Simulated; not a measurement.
# 4-layer 1T-NiS2 (AA) in a perpendicular field

What dipole does a perpendicular field induce in the 4-layer 1T-NiS2 (AA)? A positive field points along +c.

Program: an electronic-structure code. Level of theory: plane-wave DFT, PBE-D3(BJ), built-in PAW (set soft_1); PAW set soft_1. Results are calculated unless marked as measured.

## 1. The starting structure

The cell holds 12 atoms: 8 S and 4 Ni. Its edges and angles: a = 3.350 Å, b = 3.350 Å, c = 65.250 Å, α = 90.0°, β = 90.0°, γ = 120.0°. Regions: layer 1: 1T-NiS2, 3 atoms (2 S and 1 Ni); layer 2: 1T-NiS2, 3 atoms (2 S and 1 Ni); layer 3: 1T-NiS2, 3 atoms (2 S and 1 Ni); layer 4: 1T-NiS2, 3 atoms (2 S and 1 Ni). Vacuum lies along c.

## 2. Relaxing the slab

The starting cell is a guess, so the in-plane lattice and the atoms are relaxed first, with the slab cut off from its images along the normal.

input.yaml reads:

```yaml
crystal:
  lattice:
    - [3.35, 0.0, 0.0]
    - [-1.675, 2.9011851027, 0.0]
    - [0.0, 0.0, 65.2496509544]
  atoms:
    - { symbol: S, position: [0.6666666667, 0.3333333333, 0.3685843472] }
    - { symbol: Ni, position: [0.0, 0.0, 0.3841967888] }
    - { symbol: S, position: [0.3333333333, 0.6666666667, 0.3998092305] }
    - { symbol: S, position: [0.6666666667, 0.3333333333, 0.445786488] }
    - { symbol: Ni, position: [0.0, 0.0, 0.4613989296] }
    - { symbol: S, position: [0.3333333333, 0.6666666667, 0.4770113713] }
    - { symbol: S, position: [0.6666666667, 0.3333333333, 0.5229886287] }
    - { symbol: Ni, position: [0.0, 0.0, 0.5386010704] }
    - { symbol: S, position: [0.3333333333, 0.6666666667, 0.554213512] }
    - { symbol: S, position: [0.6666666667, 0.3333333333, 0.6001907695] }
    - { symbol: Ni, position: [0.0, 0.0, 0.6158032112] }
    - { symbol: S, position: [0.3333333333, 0.6666666667, 0.6314156528] }
  periodic: [true, true, false]
kpoints:
  mp_grid: { grid: [12, 12, 1] }
hamiltonian:
  xc: pbe
  dispersion: d3bj
  pseudopotentials: { kind: paw, paw: { folder: soft_1 } }
scf:
  occupations: { method: fermi_dirac, width: 0.05 }
  convergence: { dr2_threshold: 1.0e-09 }
relax:
  f_tol: 0.004
  max_steps: 90
  cell: {}
output:
  write_potential: true
  write_density: true
  volumetric_format: npy
```

Command:

```
dft run input.yaml --threads 4 --pin off --max-ram 8192MiB --backend cpu --events-out ev --progress --plain --runs-dir out
```

Numbers of over 12 decimals in the logs are rounded to 6 here.

The log of the run:

```text
Warning: relax.cell: scf.convergence.dr2_threshold = 1e-9 eV is looser than the 1.62799379454e-10 eV advised for a relaxation that steers and ends on the stress (1e-10 eV for each atom of the cell: 12, times the square of relax.cell.stress_2d_tol = 0.05 N/m over 27.1 Å (the atoms' height at the walk's start and 5 Å past either face), 1.842e-2 GPa, over a crystal's default 0.05). What an SCF threshold leaves in a stress goes as its square root, and in the free energy as the threshold itself, and one threshold admits the most on a small cell: [figures from the program's tests cut] Set scf.convergence.dr2_threshold to 1.62799379454e-10 eV or tighter. [rest of the remark cut]
Engine: dft, x86_64-unknown-linux-gnu
Pseudopotentials: kind: paw
Pseudopotential: S, paw, valence charge 6, recommended cutoff 420 eV (normal), soft_1/S.paw
Pseudopotential: Ni, paw, valence charge 18, recommended cutoff 420 eV (normal), soft_1/Ni.paw
Functional definition: PBE
  parameter kappa = 0.804
  parameter beta = 0.066725
  exchange = pbe_x(kappa = kappa, mu = beta*pi^2/3)
  correlation = pbe_c(beta = beta)
Crystal: 12 atoms, lattice volume = 634.159 Å³
Basis set: ecut = 420 eV, 12519 PW (Γ), exchange–correlation on 48×48×900 points (8 copies of the dense FFT grid, shifted against one another)
Bands: 72, of which v1, the nominal top of the filled ones, is band 60 counted from 1 (59 counted from 0)
Symmetry: 12 space group operations
Space group: P-3m1 (ITA 164), of the structure as read, at distance tolerance 8.6e-5 Å
k-points: 19 of 144
Non-local potential: S, projectors of the file, l = 0: 2, l = 1: 2, l = 2: 1
Non-local potential: Ni, projectors of the file, l = 0: 3, l = 1: 2, l = 2: 3, l = 3: 1
PAW form: soft (Blöchl's): semilocal exchange-correlation on the pseudo side does not see the compensation charge
PAW one-centre angular grid: S, 110 points (default); XC on 64 Gauss nodes
PAW one-centre angular grid: Ni, 590 points (default); XC on 64 Gauss nodes
Initial density: superposition of atomic densities (neutral atoms: chi_scale 0, normalization atom)
Initial wavefunctions: pseudopotential atomic-orbital guess
Functional: x = pbe(κ = 0.804, μ = 0.219515), c = pbe(β = 0.066725)
SCF iter   1: F=—  HF=-30582.906542 eV  |F-HF|=—  |Δ(HF+E_count)|=         —  Δρ=4.15e-2  dr2=1.26e1  ethr=3.10e-3  ⟨swp⟩=22.4  Hψ=11279  notcnv=0
preconditioner: auto → LDOS  [metal: Δε(μ)=0.035 eV  Ē_g=8.406 eV  σ=0.050 eV  W_gap=0.17  n_scr=42 (ndim 8)  ℏωp=13.8 eV  f_vac=0.683  D(μ)=5.42/eV (n_scr^D=24)  β→1.0]
SCF iter   2: F=—  HF=-30581.218074 eV  |F-HF|=—  |Δ(HF+E_count)|=    1.69e0  Δρ=2.93e-2  dr2=4.83e0  ethr=3.10e-3  ⟨swp⟩=5.4  Hψ=3291  notcnv=0  defer=3
SCF iter   3: F=—  HF=-30581.159495 eV  |F-HF|=—  |Δ(HF+E_count)|=   5.86e-2  Δρ=2.25e-2  dr2=2.65e0  ethr=3.10e-3  ⟨swp⟩=4.6  Hψ=3117  notcnv=0  defer=6
SCF iter   4: F=—  HF=-30580.940772 eV  |F-HF|=—  |Δ(HF+E_count)|=   2.19e-1  Δρ=9.44e-3  dr2=5.13e-1  ethr=2.21e-3  ⟨swp⟩=2.7  Hψ=1799  notcnv=0  defer=4
SCF iter   5: F=—  HF=-30580.908946 eV  |F-HF|=—  |Δ(HF+E_count)|=   3.18e-2  Δρ=8.59e-4  dr2=8.71e-3  ethr=4.27e-4  ⟨swp⟩=3.5  Hψ=2353  notcnv=0  defer=4
SCF iter   6: F=—  HF=-30580.912092 eV  |F-HF|=—  |Δ(HF+E_count)|=   3.15e-3  Δρ=2.33e-3  dr2=2.19e-2  ethr=7.26e-6  ⟨swp⟩=3.5  Hψ=3552  notcnv=0  defer=3
SCF iter   7: F=—  HF=-30580.909863 eV  |F-HF|=—  |Δ(HF+E_count)|=   2.23e-3  Δρ=7.74e-4  dr2=2.59e-3  ethr=7.26e-6  ⟨swp⟩=2.8  Hψ=2181  notcnv=0  defer=3
SCF iter   8: F=—  HF=-30580.909632 eV  |F-HF|=—  |Δ(HF+E_count)|=   2.31e-4  Δρ=1.06e-4  dr2=7.19e-5  ethr=2.16e-6  ⟨swp⟩=2.5  Hψ=2590  notcnv=0  defer=3
SCF iter   9: F=—  HF=-30580.909591 eV  |F-HF|=—  |Δ(HF+E_count)|=   4.13e-5  Δρ=3.88e-5  dr2=6.96e-6  ethr=5.99e-8  ⟨swp⟩=3.3  Hψ=3209  notcnv=0  defer=3
SCF iter  10: F=—  HF=-30580.909482 eV  |F-HF|=—  |Δ(HF+E_count)|=   1.09e-4  Δρ=1.71e-5  dr2=1.75e-6  ethr=5.80e-9  ⟨swp⟩=3.3  Hψ=2946  notcnv=0  defer=4
SCF iter  11: F=—  HF=-30580.909482 eV  |F-HF|=—  |Δ(HF+E_count)|=   1.32e-7  Δρ=8.87e-6  dr2=3.18e-7  ethr=1.46e-9  ⟨swp⟩=2.0  Hψ=2091  notcnv=0  defer=3
SCF iter  12: F=—  HF=-30580.909482 eV  |F-HF|=—  |Δ(HF+E_count)|=   2.86e-8  Δρ=1.59e-6  dr2=1.88e-8  ethr=2.65e-10  ⟨swp⟩=3.3  Hψ=2817  notcnv=0  defer=3
SCF iter  13: F=—  HF=-30580.909482 eV  |F-HF|=—  |Δ(HF+E_count)|=   9.17e-9  Δρ=7.57e-7  dr2=3.95e-9  ethr=1.57e-11  ⟨swp⟩=3.1  Hψ=2859  notcnv=0  defer=3
SCF iter  14: F=-30580.909482 eV  HF=-30580.909482 eV  |F-HF|=5.64e-10  |Δ(HF+E_count)|=   2.48e-9  Δρ=3.34e-7  dr2=4.78e-10  ethr=1.00e-12  ⟨swp⟩=12.5  Hψ=11799  notcnv=0
SCF 1 converged in 14 iterations: F = -30580.909482 eV  dr2 = 4.78e-10
  greatest PAW one-centre occupation: 1.000 electrons in one spin orbital (limit 2), on the Ni atom at site 7 (counted from 0), in its partial waves of l = 1
relax step   1: F+E_penalty+E_count = -30580.90948199 eV  Δ(F+E_penalty+E_count) = +0.000e0 eV  max|allowed force component| = 1.956e0 eV/Å  Δτ_max = 0.0000 Å  P = +17.978 N/m  Ω = 634.159 Å³  fix = [c, alpha, beta]  reactions: c +0.000 N/m  (14 SCF iters, accepted)
Crystal: 12 atoms, lattice volume = 619.484 Å³
Basis set: ecut = 420 eV, 12303 PW (Γ), exchange–correlation on 48×48×900 points (8 copies of the dense FFT grid, shifted against one another)
Initial density: handed on by an earlier stage of this run
Initial wavefunctions: those handed on with the density
iter 1 solved again at ethr=1.23e-4 eV; its pass at ethr=3.10e-3 eV (dr2=1.48e-1 eV) is discarded
SCF iter   1: F=—  HF=-30581.958047 eV  |F-HF|=—  |Δ(HF+E_count)|=         —  Δρ=8.43e-3  dr2=1.55e-1  ethr=1.23e-4  ⟨swp⟩=3.3  Hψ=10153  notcnv=0
preconditioner: auto → LDOS  [metal: Δε(μ)=0.017 eV  Ē_g=7.891 eV  σ=0.050 eV  W_gap=0.09  n_scr=42 (ndim 8)  ℏωp=14.0 eV  f_vac=0.684  D(μ)=4.78/eV (n_scr^D=24)  β→1.0]
SCF iter   2: F=—  HF=-30581.961121 eV  |F-HF|=—  |Δ(HF+E_count)|=   3.07e-3  Δρ=3.20e-3  dr2=5.33e-2  ethr=1.23e-4  ⟨swp⟩=4.2  Hψ=2732  notcnv=0  defer=3
SCF iter   3: F=—  HF=-30581.956000 eV  |F-HF|=—  |Δ(HF+E_count)|=   5.12e-3  Δρ=2.51e-3  dr2=3.22e-2  ethr=4.44e-5  ⟨swp⟩=3.7  Hψ=3518  notcnv=0  defer=6
SCF iter   4: F=—  HF=-30581.952796 eV  |F-HF|=—  |Δ(HF+E_count)|=   3.20e-3  Δρ=1.04e-3  dr2=6.99e-3  ethr=2.68e-5  ⟨swp⟩=2.2  Hψ=1640  notcnv=0  defer=7
SCF iter   5: F=—  HF=-30581.952409 eV  |F-HF|=—  |Δ(HF+E_count)|=   3.87e-4  Δρ=1.36e-4  dr2=1.22e-4  ethr=5.83e-6  ⟨swp⟩=2.6  Hψ=2248  notcnv=0  defer=7
SCF iter   6: F=—  HF=-30581.952385 eV  |F-HF|=—  |Δ(HF+E_count)|=   2.43e-5  Δρ=1.29e-4  dr2=8.29e-5  ethr=1.02e-7  ⟨swp⟩=3.6  Hψ=3486  notcnv=0  defer=9
[...]
Initial wavefunctions: pseudopotential atomic-orbital guess (no wavefunctions were taken with the density)
iter 1 solved again at ethr=7.08e-7 eV; its pass at ethr=3.10e-3 eV (dr2=8.50e-4 eV) is discarded
SCF iter   1: F=—  HF=-30582.272098 eV  |F-HF|=—  |Δ(HF+E_count)|=         —  Δρ=6.62e-5  dr2=6.73e-7  ethr=7.08e-7  ⟨swp⟩=5.6  Hψ=17078  notcnv=0
eigensolver tolerance schedule: the retry pair's looser diagonalisation over-reported the residual by 1261.76 of it (diagonalisation noise at 0.41 of the residual, at the tolerance the schedule requests for it); recorded, not acted on — ethr = c·dr2/N_el stays at c = 1.0e-1
preconditioner: auto → LDOS  [metal: Δε(μ)=0.046 eV  Ē_g=7.844 eV  σ=0.050 eV  W_gap=0.22  n_scr=42 (ndim 8)  ℏωp=13.8 eV  f_vac=0.707  D(μ)=6.41/eV (n_scr^D=28)  β→1.0]
SCF iter   2: F=—  HF=-30582.275080 eV  |F-HF|=—  |Δ(HF+E_count)|=   2.98e-3  Δρ=1.11e-5  dr2=1.09e-6  ethr=5.61e-10  ⟨swp⟩=5.2  Hψ=5487  notcnv=0  defer=5
SCF iter   3: F=—  HF=-30582.275078 eV  |F-HF|=—  |Δ(HF+E_count)|=   2.09e-6  Δρ=3.91e-6  dr2=8.33e-8  ethr=5.61e-10  ⟨swp⟩=2.2  Hψ=2076  notcnv=0  defer=5
SCF iter   4: F=—  HF=-30582.275078 eV  |F-HF|=—  |Δ(HF+E_count)|=   1.79e-7  Δρ=2.34e-6  dr2=3.81e-8  ethr=6.94e-11  ⟨swp⟩=4.4  Hψ=4059  notcnv=0  defer=5
SCF iter   5: F=—  HF=-30582.275078 eV  |F-HF|=—  |Δ(HF+E_count)|=   7.38e-7  Δρ=8.39e-7  dr2=7.46e-9  ethr=3.17e-11  ⟨swp⟩=2.1  Hψ=2075  notcnv=0  defer=5
SCF iter   6: F=—  HF=-30582.275078 eV  |F-HF|=—  |Δ(HF+E_count)|=   3.96e-8  Δρ=2.57e-7  dr2=1.18e-9  ethr=6.21e-12  ⟨swp⟩=2.2  Hψ=2305  notcnv=0  defer=5
iter 7 met the thresholds in force, and the SCF goes on: an eigenvalue changes by 1.73 meV, over its tolerance of 1.05 meV (output.eigenvalues, Limitations)
SCF iter   7: F=-30582.275078 eV  HF=-30582.275078 eV  |F-HF|=7.45e-9  |Δ(HF+E_count)|=   1.62e-8  Δρ=1.21e-7  dr2=1.18e-10  ethr=1.00e-12  ⟨swp⟩=22.2  Hψ=11932  notcnv=0
iter 8 met the thresholds in force, and the SCF goes on: an eigenvalue changes by 1.66 meV, over its tolerance of 1.07 meV (output.eigenvalues, Limitations)
SCF iter   8: F=-30582.275078 eV  HF=-30582.275078 eV  |F-HF|=5.00e-9  |Δ(HF+E_count)|=   1.35e-9  Δρ=7.55e-8  dr2=5.49e-11  ethr=1.00e-12  ⟨swp⟩=9.4  Hψ=9501  notcnv=0
Mixer restart at iter 8: flushing history
SCF iter   9: F=-30582.275078 eV  HF=-30582.275078 eV  |F-HF|=6.09e-8  |Δ(HF+E_count)|=   5.55e-9  Δρ=1.38e-6  dr2=6.10e-8  ethr=1.00e-12  ⟨swp⟩=2.0  Hψ=1791  notcnv=0  κ⁻¹=1.0e0(r=1)
SCF iter  10: F=-30582.275078 eV  HF=-30582.275078 eV  |F-HF|=2.92e-9  |Δ(HF+E_count)|=   2.44e-9  Δρ=2.19e-7  dr2=4.26e-10  ethr=1.00e-12  ⟨swp⟩=9.9  Hψ=9982  notcnv=0
SCF 11 converged in 10 iterations: F = -30582.275078 eV  dr2 = 4.26e-10
relax step  11: F+E_penalty+E_count = -30582.27507842 eV  Δ(F+E_penalty+E_count) = -1.597e-4 eV  max|allowed force component| = 1.552e-3 eV/Å  Δτ_max = 0.0000 Å  P = -0.009 N/m  Ω = 636.150 Å³  fix = [c, alpha, beta]  reactions: c -0.000 N/m  stress off target by 9.06e-3 N/m on what of the cell is left free  SCF on the basis re-selected at this cell (its energy is not comparable with the rows above)  (10 SCF iters)
basis re-selected at this cell: Δ(F+E_penalty+E_count) = -1.597e-4 eV, ΔP = -0.006 N/m vs the last step (what re-selecting the basis moved, of the pressure what is left beyond the Pulay correction that the steps carried, after the strain that the cell walked since its last selection, with what the two solves' SCF thresholds leave and, on support functions, any second-order correction that the steps lacked; it is no m [...]
WARN: The output density's exchange-correlation potential varies sharply where the density is thin. Do not read a vacuum level from v_tot or v_xc, or from such a field of the output density. On a cell that repeats whose density bears no net charge and no dipole along the vacuum's axis use v_es (v_loc + v_h of the components); under efield.dipole_correction with no amplitude use v_es + v_field, which holds any externa [...]
SCF converged after 10 iterations
an eigenvalue changed by more than its tolerance at an iteration that met the thresholds in force, so the SCF went on 2 times, its first undamped step at iteration 8: the last check found none over its tolerance
Free energy (F): -30582.275078 eV
Harris-Foulkes:  -30582.275078 eV  (|F-HF|=2.92e-9)
Internal energy: -30582.224885 eV  (E = F + TS)
E sigma→0 (E₀):  -30582.249982 eV
Entropy (-TS):   -0.050193 eV (-4.183 meV/atom)
Fermi energy:    -5.539029 eV
--- Per-component energies (eV) ---
  E_band       = -3507.209885
  E_kinetic    = 2200.950650
  E_local      = -1418836.161409  (includes V_loc(G=0)·N_el)
  E_nonlocal   = -203.673953
  E_hartree    = 708509.594077
  E_xc         = -1163.275701
  E_vxc        = -1245.597084  (∫ρ·V_xc dr)
  E_paw        = -11478.039476  (= ΣΔE_a)
  E_vpaw       = -2441.912859  (= ΣTr[D̂ρ^β])
  E_aug_tail   = 0.003633  (compensation charges beyond the density's cutoff)
  E_ewald      = 690392.680136
  E_disp       = -4.302841  (pairwise vdW)
  E_smearing   = -0.050193  (= −TS)
  E_closure    = 0.000000  (closes the sum)
  Σ components = -30582.275078   (vs F -30582.275078, Δ=0.00e0)
--- Forces (eV/Å), atoms counted from 1 ---
  atom   1  S      0.00000000    -0.00000000     0.00113221
  atom   2  Ni     0.00000000    -0.00000000     0.00001287
  atom   3  S      0.00000000     0.00000000    -0.00155222
  atom   4  S     -0.00000000    -0.00000000     0.00145918
  atom   5  Ni    -0.00000000    -0.00000000    -0.00050577
  atom   6  S      0.00000000     0.00000000    -0.00149715
  atom   7  S     -0.00000000     0.00000000     0.00149715
  atom   8  Ni    -0.00000000     0.00000000     0.00050577
  atom   9  S     -0.00000000     0.00000000    -0.00145918
  atom  10  S     -0.00000000    -0.00000000     0.00155222
  atom  11  Ni     0.00000000     0.00000000    -0.00001287
  atom  12  S      0.00000000     0.00000000    -0.00113221
  max |Σ_I F_I| component: 4.45e-17 eV/Å
--- 2D stress c σ (N/m, compression-positive) ---
       -0.009057       0.000000       0.000000
       -0.000000      -0.009057      -0.000000
        0.000000      -0.000000      -0.000000
  P = ½ c Tr σ = -0.0091 N/m
--- Band table (eV; the first three rows and the last of 19) ---
  k-point 0: bands = [... 56 lower, -5.9527, -5.8294, -5.0133, -4.5684, -4.5684, -4.2993, -4.2670, -4.2670, ... 8 higher]
  k-point 1: bands = [... 56 lower, -5.9941, -5.4682, -5.1839, -4.8526, -4.6591, -4.5338, -4.3284, -4.3249, ... 8 higher]
  k-point 2: bands = [... 56 lower, -6.1842, -6.1807, -5.7571, -5.2923, -4.8983, -4.8222, -4.7361, -4.4320, ... 8 higher]
  k-point 18: bands = [... 56 lower, -7.2770, -7.2770, -7.1201, -7.1201, -5.6565, -5.6565, -5.1184, -5.1184, ... 8 higher]
  the weakly bound empty levels are not read free of the cell's end (no_gap_told)
--- Relaxed structure (10 steps of the walk, 9 accepted, 1 SCFs on fresh bases) ---
  F+E_penalty+E_count = -30582.27507842 eV   max|allowed force component| = 1.552e-3 eV/Å   (the final SCF, on the basis selected at the relaxed cell)
  cell:  # Å, volume = 636.1499 Å³
    - [3.355253, 0, 0]
    - [-1.677627, 2.905735, 0]
    - [0, 0, 65.2496509544]
  atoms:
    - { symbol: S, position: [0.666667, 0.333333, 0.379695] }
    - { symbol: Ni, position: [3.370197945382356e-17, 0, 0.397694] }
    - { symbol: S, position: [0.333333, 0.666667, 0.415193] }
    - { symbol: S, position: [0.666667, 0.333333, 0.448177] }
    - { symbol: Ni, position: [1.1165777674954578e-17, 0, 0.465871] }
    - { symbol: S, position: [0.333333, 0.666667, 0.483635] }
    - { symbol: S, position: [0.666667, 0.333333, 0.516365] }
    - { symbol: Ni, position: [-1.1165777674954652e-17, 0, 0.534129] }
    - { symbol: S, position: [0.333333, 0.666667, 0.551823] }
    - { symbol: S, position: [0.666667, 0.333333, 0.584807] }
    - { symbol: Ni, position: [-3.3701979453823683e-17, 0, 0.602306] }
    - { symbol: S, position: [0.333333, 0.666667, 0.620305] }
```

Wall time 3 min (4 threads of Intel Xeon Platinum 8375C at 2.90GHz (Ice Lake), shared host); peak memory 1.8 GiB.

This run has no spin polarisation, although Ni can carry a moment.

Step by step:

```tsv
step	energy less that of the first step (eV)	largest force component (eV/Å)	volume (Å³)
1	0.0000	1.9560	634.16
2	-1.0427	0.5867	619.48
3	-1.2158	0.1308	624.81
4	-1.2794	0.0959	629.11
5	-1.3333	0.0770	632.68
6	-1.3590	0.0693	634.82
7	-1.3546	0.0803	636.03
8	-1.3653	0.0156	635.98
9	-1.3654	0.0016	636.10
10	-1.3654	0.0015	636.15
11*	-1.3656	0.0016	636.15
```

Relaxation steps marked * repeat the geometry before them on a plane-wave basis chosen anew for their cell, so energy and pressure can jump there. Relaxation step 7 was tried and not accepted.

Forces are held to the 12 operations that the run works with; a distortion that breaks them can't arise in this run.

```tsv
cell as run	before	after	change
a (Å)	3.350	3.355	+0.2 %
b (Å)	3.350	3.355	+0.2 %
```

The atoms that moved most (Å, along periodic axes as changes of fractional coordinates times the final cell, across vacuum about the mean position):

```tsv
atom	dx	dy	dz	length
S10	0.000	0.000	-1.004	1.004
S3	0.000	0.000	1.004	1.004
Ni2	0.000	0.000	0.881	0.881
Ni11	0.000	0.000	-0.881	0.881
S12	0.000	0.000	-0.725	0.725
S1	0.000	0.000	0.725	0.725
S6	0.000	0.000	0.432	0.432
S7	0.000	0.000	-0.432	0.432
```

Final coordinates:

```cif
data_structure
_symmetry_space_group_name_H-M 'P 1'
_symmetry_Int_Tables_number 1
_cell_length_a 3.3553
_cell_length_b 3.3553
_cell_length_c 65.2497
_cell_angle_alpha 90.000
_cell_angle_beta 90.000
_cell_angle_gamma 120.000
_cell_volume 636.15
loop_
_atom_site_label
_atom_site_type_symbol
_atom_site_fract_x
_atom_site_fract_y
_atom_site_fract_z
_atom_site_occupancy
S1 S 0.66667 0.33333 0.37969 1
Ni2 Ni 0.00000 0.00000 0.39769 1
S3 S 0.33333 0.66667 0.41519 1
S4 S 0.66667 0.33333 0.44818 1
Ni5 Ni 0.00000 0.00000 0.46587 1
S6 S 0.33333 0.66667 0.48364 1
S7 S 0.66667 0.33333 0.51636 1
Ni8 Ni 0.00000 0.00000 0.53413 1
S9 S 0.33333 0.66667 0.55182 1
S10 S 0.66667 0.33333 0.58481 1
Ni11 Ni 0.00000 0.00000 0.60231 1
S12 S 0.33333 0.66667 0.62031 1
```

Numbers from this step:

- energy at zero smearing: -30582.2500 eV

The lattice constant a goes from 3.350 to 3.355 Å.

(Part 1 of 2 ends here.)

[Logs are printed without paths, hosts, clocks, repeated set-up lines and the standing remarks that a program may print on its own settings, such as how far it seeks lower states.]

[Hosts, paths, dates, database ids (printed as entryN), source tags and the programs' standing remarks are cut or masked in the printed files.]

[Maps of the electrostatic potential energy from the program leave out the sawtooth potential of an applied field or a dipole correction, so their vacuum need not be flat; planar profiles and work functions include it.]
